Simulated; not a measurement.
# Static equation of state of antifluorite-type Li2O, size series (96 atoms)

The cell holds 96 atoms: 32 O and 64 Li. Its edges and angles: a = 9.372 Å, b = 9.372 Å, c = 9.372 Å, α = 90.0°, β = 90.0°, γ = 90.0°. It derives from Li2O (antifluorite-type), repeated 2×2×2. The starting structure: Antifluorite-type Li2O (a = 4.61 Å), 2 x 2 x 2 conventional cells; every coordinate displaced by a Gaussian of 0.03 Å.

Calculated with an electronic-structure code: Kohn-Sham DFT, revPBE, PAW (set soft_2), plane waves; cutoff 420 eV, Γ point, fixed occupations. Cell and atoms were relaxed first, to V0 = 8.5737 Å³ an atom at a residual P0 = 0.023 GPa. The cell was then scaled evenly, and the atoms were relaxed at each volume.

| volume (Å³/atom) | pressure (GPa) |
| --- | --- |
| 7.7164 | 9.441 |
| 8.0593 | ? |
| 8.3165 | 2.387 |
| 8.8309 | -2.012 |
| 9.0881 | -3.778 |

**Question.** Fit the third-order Birch–Murnaghan equation to the rows given and interpolate to the withheld row.

Worked fit:

Take the Eulerian strain f = ½[(V0/V)^(2/3) − 1] and the normalised pressure F = (P − P0) / [3f(1 + 2f)^(5/2)]. The third-order Birch–Murnaghan equation is then the line F = B0 + (3/2)B0(B′ − 4) f, so u = f and v = F.

| u = f | v = F (GPa) |
| --- | --- |
| 0.0363830 | 72.3832 |
| 0.0102570 | 73.0120 |
| -0.00975606 | 73.0452 |
| -0.0190502 | 73.3040 |

With n = 4: mean u = 0.00445843, mean v = 72.9361, Σ(u − ū)² = 0.0018075, Σ(u − ū)(v − v̄) = -0.027413. Slope b = -0.027413 / 0.0018075 = -15.166; intercept a = v̄ − b ū = 73.004.

So B0 = a = 73.0 GPa and B′ = 4 + 2b/(3a) = 3.86. At the withheld volume f = 0.02106, F = a + b f = 72.68 GPa, and P = P0 + 3f(1 + 2f)^(5/2) F.

Prediction at 8.0593: 5.114 GPa. The run gave 5.126 GPa, so the fit is low by 0.012 GPa (0.24 % of the value).

B′ = 3.9 lies in the range of 3 to 6 that is common for dense crystals. Among the rows given, the largest miss of the fit is at 7.7164, by 0.0089 GPa (0.068 % of the range of the table).

Limits: Static cells at zero temperature; the cell shape is held. The program notes that the SCF threshold of these relaxations is loose for the stress. Only the Γ point is sampled, in a cell whose shortest periodic width is 9 Å.

Wall times in the study that this comes from, which may hold more runs than are used here (revPBE, Li2O, 96 atoms, k-mesh 1×1×1, cutoff 420 eV), all on 4 threads of Arm Neoverse V1, shared host:

| run | runs | wall time |
| --- | --- | --- |
| SCF and DOS | 1 | 9.8 s |
| relaxation of atoms | 5 | 12 to 13 s each |

[Hosts, paths, dates, database ids (printed as entryN), source tags and the programs' standing remarks are cut or masked in the printed files.]
